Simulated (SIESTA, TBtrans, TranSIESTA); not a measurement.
# V chain with one Se atom in line: electron transport, part 3 of 3

A study of how the conductance of V chain with one Se atom in line changes with the level of theory. The current runs along the third cell vector; the first and last atoms are layers of the leads.

SIESTA 5.4.2, TranSIESTA 5.4.2 and TBtrans 5.4.2; PBE, numerical atomic orbitals (DZP), PseudoDojo norm-conserving files converted to PSML; other levels are named step by step (the session's first sound run).

So far, conductance (G₀): step 4 (T(E) at 0 V, case PBE, DZP) 0.577; step 7 (T(E) at 0 V, case two zetas on s and p semicore shells) 0.531.

## Step 9: Transmission at zero bias, case basis DZ

This step: PBE, numerical atomic orbitals (DZ), PseudoDojo norm-conserving files converted to PSML; open system by non-equilibrium Green functions (TBtrans 5.4.2).

File TBT.fdf:

```
TS.Voltage 0 eV
%block TBT.k
  1 0 0 0.0
  0 1 0 0.0
  0 0 1 0.0
%endblock TBT.k
%block TBT.Contour.line
  from -2.0125 eV to 2.0125 eV
  delta 0.025 eV
  method mid-rule
%endblock TBT.Contour.line
TBT.T.Bulk true
TBT.DOS.Gf true
TBT.T.Eig 3
TBT.Elecs.Eta 0.0001 eV
TBT.DOS.A true
TBT.Current.Orb true
%include DEV.fdf
```

Run with:

```
OMP_NUM_THREADS=1 mpirun -n 4 tbtrans TBT.fdf > dz.tbt0.out
```

Output:

```text
[set-up: chosen lines alone; mixer, timer, moment and ruler lines and repeats of a warning are left out throughout]
                           *  WELCOME TO TBtrans  *
reinit: Reading from file TBT.fdf
reinit: System Label: DEV
tbt: Number of transport k-points = 1
tbt: Electronic temperature (reference)             =  300.0000 K
tbt: No applied bias
tbt:           >> Electrodes <<
tbt: >> Left
tbt:   Chemical shift                               =    0.000000 eV
tbt:   Electronic temperature                       =  300.000000 K
[...]
Left principal cell is perfect!
 Right principal cell is perfect!
Region (5): [A]-device
  [ 5 -- 9 ]
  [ 1 -- 4 ]
  [ 5 -- 8 ]
  [ 10 -- 13 ]
  [ 6 -- 9 ]
Region (2): [TRI] device region
tbt: [memory] sum of electrode and sparse: 792.285 kB
tbt: Estimated file size of DEV.TBT_UP.nc: 2.789 MB
[...]
Currents (ensure entire Fermi function window):
Left -> Right, V [V] / I [A]:  0.00000     V /  0.00000     A
Left -> Right, V [V] / P [W]:  0.00000     V /  0.00000     W
[...]
tbt: Estimated file size of DEV.TBT_DN.nc: 2.789 MB
[...]
Currents (ensure entire Fermi function window):
Left -> Right, V [V] / I [A]:  0.00000     V /  0.00000     A
Left -> Right, V [V] / P [W]:  0.00000     V /  0.00000     W
```

Elapsed: 3.5 s, on 4 MPI ranks of Arm Neoverse V2, shared host; peak memory 0.21 GiB.

Each spin. Transmission against energy, zero at the Fermi level:

```tsv
energy (eV)	up	down
-2.000	0.789	0.144
-1.900	1.10	0.134
-1.800	1.43	0.122
-1.700	1.75	0.110
-1.600	2.02	0.0978
-1.500	2.24	0.0848
-1.400	2.39	0.0713
-1.300	2.49	0.389
-1.200	2.55	0.395
-1.100	2.58	0.454
-1.000	2.58	0.471
-0.900	2.58	0.461
-0.800	2.56	0.449
-0.700	2.54	0.438
-0.600	2.50	0.429
-0.500	2.46	0.423
-0.400	2.40	0.420
-0.300	2.34	0.418
-0.200	2.27	0.419
-0.100	2.20	0.422
0.000	2.12	0.426
0.100	2.04	0.433
0.200	1.96	0.443
0.300	1.88	0.454
0.400	1.80	0.468
0.500	1.73	0.485
0.600	1.66	0.506
0.700	1.59	0.529
0.800	1.54	0.557
0.900	1.48	0.590
1.000	1.43	0.627
1.100	1.38	0.670
1.200	1.34	0.719
1.300	1.31	0.775
1.400	1.27	0.837
1.500	1.24	0.906
1.600	1.22	0.981
1.700	1.19	1.06
1.800	1.17	1.15
1.900	1.16	1.24
2.000	1.14	1.33
```

The conductance is 1.27 G0, 2.2 times that of the case PBE, DZP. The largest eigenchannels at the Fermi level pass 0.81, 0.81, 0.49, 0.20, 0.11 and 0.11.

## Step 10: The junction at zero bias

This step: PBE, numerical atomic orbitals (TZP), PseudoDojo norm-conserving files converted to PSML; open system by non-equilibrium Green functions (TranSIESTA 5.4.2).

Changed here: basis TZP, energy shift 0.002 Ry. A smaller basis is cheaper as a rule and a larger one more complete; the conductance shows what that is worth. The electrode was run again at this level first.

File DEV.fdf:

```
SystemLabel DEV
NumberOfAtoms 13
NumberOfSpecies 2
%block ChemicalSpeciesLabel
  1 23 V
  2 34 Se
%endblock ChemicalSpeciesLabel
LatticeConstant 1.0 Ang
%block LatticeVectors
  9.000000 0.000000 0.000000
  0.000000 9.000000 0.000000
  0.000000 0.000000 28.534400
%endblock LatticeVectors
AtomicCoordinatesFormat Ang
%block AtomicCoordinatesAndAtomicSpecies
  4.500000 4.500000 1.100000 1
  4.500000 4.500000 3.300000 1
  4.500000 4.500000 5.500000 1
  4.500000 4.500000 7.700000 1
  4.500000 4.500000 9.900000 1
  4.500000 4.500000 12.100000 1
  4.500000 4.500000 14.267200 2
  4.500000 4.500000 16.434400 1
  4.500000 4.500000 18.634400 1
  4.500000 4.500000 20.834400 1
  4.500000 4.500000 23.034400 1
  4.500000 4.500000 25.234400 1
  4.500000 4.500000 27.434400 1
%endblock AtomicCoordinatesAndAtomicSpecies
%block DM.InitSpin
  1 2.00
  2 2.00
  3 2.00
  4 2.00
  5 2.00
  6 2.00
  8 2.00
  9 2.00
  10 2.00
  11 2.00
  12 2.00
  13 2.00
%endblock DM.InitSpin
XC.Functional GGA
XC.Authors PBE
PAO.BasisSize TZP
PAO.EnergyShift 0.002 Ry
PAO.SplitNorm 0.15
Mesh.Cutoff 300 Ry
ElectronicTemperature 300 K
Spin polarized
MaxSCFIterations 200
SCF.MustConverge true
SCF.DM.Tolerance 0.002
SCF.H.Tolerance 0.03 eV
TS.SCF.DM.Tolerance 0.0001
TS.SCF.H.Tolerance 2.205e-04 Ry
SCF.Mixer.Method Pulay
SCF.Mixer.Weight 0.05
SCF.Mixer.History 10
WriteMullikenPop 1
%block kgrid.MonkhorstPack
  1 0 0 0.0
  0 1 0 0.0
  0 0 6 0.0
%endblock kgrid.MonkhorstPack
%block TS.Elecs
  Left
  Right
%endblock TS.Elecs
%block TS.Elec.Left
  HS ELEC.TSHS
  DM-init bulk
  chemical-potential Left
  semi-inf-direction -A3
  electrode-position 1
  bulk true
  Eta 0.0001 eV
  Out-of-core true
  tbt.Out-of-core false
%endblock TS.Elec.Left
%block TS.Elec.Right
  HS ELEC.TSHS
  DM-init bulk
  chemical-potential Right
  semi-inf-direction +A3
  electrode-position end -1
  bulk true
  Eta 0.0001 eV
  Out-of-core true
  tbt.Out-of-core false
%endblock TS.Elec.Right
%block TS.ChemPots
  Left
  Right
%endblock TS.ChemPots
%block TS.ChemPot.Left
  mu V/2
  contour.eq
    begin
      C-Left
      T-Left
    end
%endblock TS.ChemPot.Left
%block TS.Contour.C-Left
  part circle
  from -90.0 eV + V/2 to -10 kT + V/2
  points 40
  method g-legendre
%endblock TS.Contour.C-Left
%block TS.Contour.T-Left
  part tail
  from prev to inf
  points 10
  method g-fermi
%endblock TS.Contour.T-Left
%block TS.ChemPot.Right
  mu -V/2
  contour.eq
    begin
      C-Right
      T-Right
    end
%endblock TS.ChemPot.Right
%block TS.Contour.C-Right
  part circle
  from -90.0 eV - V/2 to -10 kT - V/2
  points 40
  method g-legendre
%endblock TS.Contour.C-Right
%block TS.Contour.T-Right
  part tail
  from prev to inf
  points 10
  method g-fermi
%endblock TS.Contour.T-Right
TS.Elecs.Neglect.Principal true
TS.Contours.Eq.Pole 2.5 eV
%block TS.Contours.nEq
  neq
%endblock TS.Contours.nEq
%block TS.Contour.nEq.neq
  part line
  from -|V|/2 - 5 kT to |V|/2 + 5 kT
  delta 0.02 eV
  method mid-rule
%endblock TS.Contour.nEq.neq
SaveElectrostaticPotential true
DM.UseSaveDM true
SolutionMethod transiesta
TS.Voltage 0 eV
TS.SCF.dQ.Converge false
TS.Contours.nEq.Eta 0.005 eV
```

Run with:

```
OMP_NUM_THREADS=1 mpirun -n 4 siesta DEV.fdf > long.scf0.out
```

Output:

```text
[set-up: chosen lines alone; mixer, timer, moment and ruler lines and repeats of a warning are left out throughout]
                           *  WELCOME TO SIESTA  *
reinit: Reading from file DEV.fdf
reinit: System Label: DEV
Semicore shell(s) with  8 electrons included in the valence for V
Semicore shell(s) with 10 electrons included in the valence for Se
# WARNING: This information might be incomplete!
siesta: System type = bulk
initatomlists: Number of atoms, orbitals, and projectors:     13   322   234
redata: Spin configuration                          = collinear
redata: Mesh Cutoff                                 =   300.0000 Ry
redata: Max. number of SCF Iter                     =      200
Total number of electrons:   172.000000
siesta: k-grid: Number of k-points = 4
ts: Voltage                                         =    0.0000 Volts
ts: Electronic temperature                          =  300.000000 K
ts: Solution method                                 =    BTD
ts:           >> Electrodes <<
ts: >> Left
ts:   Semi-infinite direction for electrode         = negative wrt. E3
ts:   Chemical shift                                =    0.000000 eV
ts:   Electronic temperature                        =  300.000000 K
ts:   Bulk H, S in electrode region                 =    T
ts: >> Right
ts:   Semi-infinite direction for electrode         = positive wrt. E3
ts:   Chemical shift                                =    0.000000 eV
ts:   Electronic temperature                        =  300.000000 K
ts:   Bulk H, S in electrode region                 =    T
ts:            >> Residual contour <<
ts:    Number of poles                              =   16
ts:          >> Equilibrium contour <<
 Left principal cell is perfect!
 Right principal cell is perfect!
Attempting to read DM, EDM from TSDE file... Failed...
Attempting to read DM from file... Failed...
transiesta: Initialization run using siesta
InitMesh: MESH = 96 x 96 x 300 = 2764800
InitMesh: Mesh cutoff (required, used) =   300.000   305.497 Ry
[...]
iscf     Eharris(eV)        E_KS(eV)     FreeEng(eV)     dDmax    Ef(eV) dHmax(eV)
   scf:    1   -27179.622317   -27309.593732   -27309.655140  0.899036 -5.434161 22.804599
   scf:    2   -26873.455040   -27216.694541   -27216.770677  0.621782 -5.495482 72.480394
   scf:    3   -27372.755250   -27318.711194   -27318.790783  0.187860 -5.284364 33.018250
   scf:    4   -27340.582640   -27337.250446   -27337.334022  0.206195 -5.165026 17.226064
   scf:    5   -27308.065198   -27333.512976   -27333.585710  0.268849 -4.440083 13.556621
[... further lines left out ...]
ts-scf:  198   -33606.033583   -33496.393373   -33496.393373 30.992313 -3.991762317.081750
ts-q:   105.049    50.823   -21.149    50.823   -21.577 -0.685E+01  0.123E+02
ts-scf:  199   -33496.963135   -33500.575780   -33500.575780  6.456359 -3.991762306.956241
ts-q:   105.957    50.823   -23.973    50.823   -21.092 -0.829E+01  0.968E+01
ts-scf:  200   -33504.572000   -33438.713959   -33438.713959 94.950479 -3.991762208.446304
SCF_NOT_CONV: SCF did not converge in maximum number of steps (required).
[...]
Stopping Program from Node:    0
```

Wall time 5.7 min (4 MPI ranks); peak memory 1.4 GiB.

The run stopped without converging, so none of its numbers is a property of the system.

The cycle did not converge within its cap.

## Step 11: The ladder of levels

This step: transmission of one junction over levels of basis, functional and code, with cost (SIESTA post-processed).

The levels are set side by side. They share one geometry, unless a row names other leads, so they differ by the settings that each row names.

Times from shared hosts. Ladder, by row:

```tsv
level	program	T at E_F, sum over listed spins	conductance (G0)	r.m.s. of T(E) from the first row	core-minutes, all zero-bias steps
PBE, DZP	TBtrans	1.153	0.5774	0	5.22
two zetas on s and p semicore shells	TBtrans	1.06	0.5308	0.2175	6.17
basis DZ	TBtrans	2.543	1.272	1.09	3.05
```

1e-10 stands for smaller values and for energies where a level's lead has no channel. Transmission against energy, zero at the Fermi level:

```tsv
energy (eV)	PBE, DZP	two zetas on s and p semicore shells	basis DZ
-2.000	0.495	0.459	0.933
-1.900	0.738	0.888	1.23
-1.800	1.30	1.68	1.55
-1.700	2.03	2.29	1.86
-1.600	2.40	2.49	2.12
-1.500	2.56	2.59	2.33
-1.400	2.65	2.68	2.46
-1.325	2.70	2.71	2.80
-1.300	2.71	2.70	2.88
-1.250	2.72	2.68	2.93
-1.200	2.71	2.64	2.94
-1.100	2.62	2.48	3.03
-1.000	2.45	2.24	3.06
-0.900	2.21	2.59	3.04
-0.875	2.15	2.80	3.03
-0.800	2.43	1.86	3.01
-0.700	1.93	1.66	2.97
-0.600	1.72	1.51	2.93
-0.500	1.59	1.42	2.88
-0.400	1.47	1.30	2.82
-0.300	1.35	1.21	2.76
-0.200	1.27	1.15	2.69
-0.100	1.20	1.10	2.62
0.000	1.15	1.06	2.54
0.100	1.12	1.03	2.47
0.200	1.10	1.02	2.40
0.300	1.09	1.02	2.33
0.400	1.09	1.04	2.27
0.500	1.12	1.10	2.21
0.600	1.17	1.23	2.16
0.700	1.28	1.48	2.12
0.800	1.43	1.83	2.09
0.900	1.60	2.08	2.07
0.925	1.62	2.07	2.07
1.000	1.54	1.78	2.06
1.100	1.59	1.26	2.05
1.200	1.35	0.785	2.06
1.300	0.924	0.609	2.08
1.400	0.651	0.561	2.11
1.500	0.560	0.550	2.15
1.600	0.544	0.552	2.20
1.700	0.550	0.564	2.26
1.800	0.562	0.583	2.32
1.900	0.579	0.611	2.40
2.000	0.602	0.646	2.47
```

## Step 12: The junction at zero bias: circle = 10

This step: PBE, numerical atomic orbitals (DZP), PseudoDojo norm-conserving files converted to PSML; open system by non-equilibrium Green functions (TranSIESTA 5.4.2).

Changed here: circle 10. The number of points on the complex contour sets how well the equilibrium density is summed.

DEV.fdf: that of step 10 with these lines changed.

```diff
@@ -45,4 +45,4 @@
 XC.Authors PBE
-PAO.BasisSize TZP
-PAO.EnergyShift 0.002 Ry
+PAO.BasisSize DZP
+PAO.EnergyShift 0.01 Ry
 PAO.SplitNorm 0.15
@@ -107,3 +107,3 @@
   from -90.0 eV + V/2 to -10 kT + V/2
-  points 40
+  points 10
   method g-legendre
@@ -127,3 +127,3 @@
   from -90.0 eV - V/2 to -10 kT - V/2
-  points 40
+  points 10
   method g-legendre
```

Run with:

```
OMP_NUM_THREADS=1 mpirun -n 4 siesta DEV.fdf > dzp.v0.scf0.out
```

Output:

```text
[...]
initatomlists: Number of atoms, orbitals, and projectors:     13   246   234
siesta: k-grid: Number of k-points = 4
ts: Voltage                                         =    0.0000 Volts
Attempting to read DM, EDM from TSDE file... Failed...
Attempting to read DM from file... Failed...
InitMesh: MESH = 96 x 96 x 300 = 2764800
[...]
iscf     Eharris(eV)        E_KS(eV)     FreeEng(eV)     dDmax    Ef(eV) dHmax(eV)
[...]
ts-scf:   31   -34189.334741   -34189.333863   -34189.333863  0.000327 -3.187319  0.006705
[...]
ts-q:    67.382    50.966     0.803    50.966     0.803 -0.456E-01  0.193E+02
ts-scf:   34   -34189.321130   -34189.324705   -34189.324705  0.000069 -3.187319  0.000791
[...]
SCF Convergence by DM+H criterion
max |DM_out - DM_in|         :     0.0000685323
max |H_out - H_in|      (eV) :     0.0007905391
     Q(TS) - Q(dev)          :    -0.0455819013
SCF cycle converged after 34 iterations
Total charge                  [Q]  :     95.63541     76.31901    171.95442
Excess charge                [dQ]  : -4.55819E-02
siesta:         Total =  -27332.381252
siesta:         Fermi =      -3.187319
dhscf: Vacuum level (max, mean) =    0.265596   -0.126171 eV
Job completed
```

Run time: 68 s. Hardware: 4 MPI ranks; peak memory 1.2 GiB.

Mulliken moment by atom:

```tsv
atom	Mulliken moment (μB)
V1	1.63
V2	1.63
V3	1.62
V4	1.46
V5	0.23
V6	3.15
Se7	-0.13
V8	3.15
V9	0.23
V10	1.46
V11	1.62
V12	1.63
V13	1.63
```

The open region is not held to a fixed charge; it ends 0.046 electron under neutrality, which can shift levels. The largest force on an atom between the electrode layers and over 3 Å from them is 4.5 eV/Å, so this geometry lies far from its minimum at this level.

## Step 13: Transmission at zero bias: circle = 10

This step: PBE, numerical atomic orbitals (DZP), PseudoDojo norm-conserving files converted to PSML; open system by non-equilibrium Green functions (TBtrans 5.4.2).

TBT.fdf is that of step 9.

Run with:

```
OMP_NUM_THREADS=1 mpirun -n 4 tbtrans TBT.fdf > dzp.v0.tbt0.out
```

Output:

```text
[set-up: chosen lines alone; mixer, timer, moment and ruler lines and repeats of a warning are left out throughout]
                           *  WELCOME TO TBtrans  *
reinit: Reading from file TBT.fdf
reinit: System Label: DEV
tbt: Number of transport k-points = 1
tbt: Electronic temperature (reference)             =  300.0000 K
tbt: No applied bias
tbt:           >> Electrodes <<
tbt: >> Left
tbt:   Chemical shift                               =    0.000000 eV
tbt:   Electronic temperature                       =  300.000000 K
[...]
Left principal cell is perfect!
 Right principal cell is perfect!
Region (5): [A]-device
  [ 5 -- 9 ]
  [ 1 -- 4 ]
  [ 5 -- 8 ]
  [ 10 -- 13 ]
  [ 6 -- 9 ]
Region (2): [TRI] device region
tbt: [memory] sum of electrode and sparse: 1.208 MB
tbt: Estimated file size of DEV.TBT_UP.nc: 4.510 MB
[...]
Currents (ensure entire Fermi function window):
Left -> Right, V [V] / I [A]:  0.00000     V /  0.00000     A
Left -> Right, V [V] / P [W]:  0.00000     V /  0.00000     W
[...]
tbt: Estimated file size of DEV.TBT_DN.nc: 4.510 MB
[...]
Currents (ensure entire Fermi function window):
Left -> Right, V [V] / I [A]:  0.00000     V /  0.00000     A
Left -> Right, V [V] / P [W]:  0.00000     V /  0.00000     W
```

It took 4.2 s on 4 MPI ranks; peak memory 0.23 GiB.

Each spin. The transmission by energy, zero at the Fermi level:

```tsv
energy (eV)	up	down
-2.000	0.387	0.102
-1.900	0.622	0.0885
-1.800	1.16	0.0780
-1.700	1.89	0.0697
-1.600	2.31	0.0628
-1.500	2.48	0.0570
-1.400	2.59	0.0519
-1.300	2.66	0.0471
-1.250	2.67	0.0448
-1.200	2.66	0.0427
-1.100	2.58	0.0477
-1.000	2.41	0.0504
-0.900	2.19	0.0381
-0.800	1.95	0.464
-0.700	1.74	0.214
-0.600	1.55	0.178
-0.500	1.43	0.165
-0.400	1.32	0.160
-0.300	1.21	0.160
-0.200	1.11	0.163
-0.100	1.04	0.169
0.000	0.980	0.178
0.100	0.932	0.191
0.200	0.893	0.209
0.300	0.860	0.234
0.400	0.832	0.269
0.500	0.807	0.320
0.600	0.782	0.399
0.700	0.766	0.520
0.800	0.741	0.702
0.900	0.667	0.941
1.000	0.372	1.17
1.075	0.359	1.23
1.100	0.355	1.22
1.200	0.338	0.991
1.300	0.322	0.592
1.400	0.308	0.343
1.500	0.295	0.268
1.600	0.283	0.263
1.700	0.272	0.281
1.800	0.263	0.302
1.900	0.255	0.327
2.000	0.250	0.355
```

The conductance is 0.580 G0, within 0.5 % of that of the case PBE, DZP. The largest eigenchannels at the Fermi level pass 0.58, 0.19, 0.19, 0.14, 0.020 and 0.020. By hand: Mott's formula S = −(π²k²T/3e) d ln T/dE has the factor 7.33 µV/K × eV at 300 K; T(−0.05 eV) = 1.182 and T(+0.05 eV) = 1.139 give a slope of -0.364 per eV and S ≈ 2.66 µV/K, against 2.68 from the full integral.

## Step 14: Outcome

```
conductance, PBE, DZP                             : 0.577 G₀
conductance, two zetas on s and p semicore shells : 0.531 G₀
conductance, basis DZ                             : 1.27 G₀
conductance, circle 10, no harm here              : 0.580 G₀
```

In words: The conductance is 0.577 G0 by PBE, DZP and spans 0.531 (two zetas on s and p semicore shells) to 1.27 G0 (basis DZ) over the 3 levels of the ladder counted here; side tests aren't counted. So the choice decides the result. In the case PBE, DZP the junction passes 12 % of what the lead's channels allow. Its spin polarisation (up − down)/(up + down) at the Fermi level is 69 %, and it runs from 67 to 72 % within 0.08 eV. Among rungs that give a conductance the cost spans 3.0 to 6.2 core-minutes on shared hosts, where costs within about 30 % count as alike and the number of cycles enters too; among the ladder's rungs the cheapest within 10 % of the conductance by PBE, DZP is PBE, DZP or two zetas on s or p semicore shells, a match at the Fermi level that need not hold over the whole curve. The geometry stands as built, unrelaxed; at zero bias the first case bears forces up to 4.6 eV/Å on atoms away from the electrode layers. The moments end in another state than in the first case for basis DZ (single atoms differ by up to 0.5 μB), so those values differ by magnetic state too. The leads are evenly spaced chains of single atoms, an idealisation: real ones can dimerise or buckle. Of the session's 17 records, 5 are not shown: repeated electrode runs and relaxations, cycles of the same form as earlier ones, some side tests of settings, or summaries that rest on unsound runs.

[Logs are printed without paths, hosts, clocks, repeated set-up lines and the standing remarks that a program may print on its own settings, such as how far it seeks lower states.]

[Hosts, paths, dates, database ids (printed as entryN), source tags and the programs' standing remarks are cut or masked in the printed files.]

[The hand estimate by Mott's formula is printed only where it lies within 25 % of the full integral.]
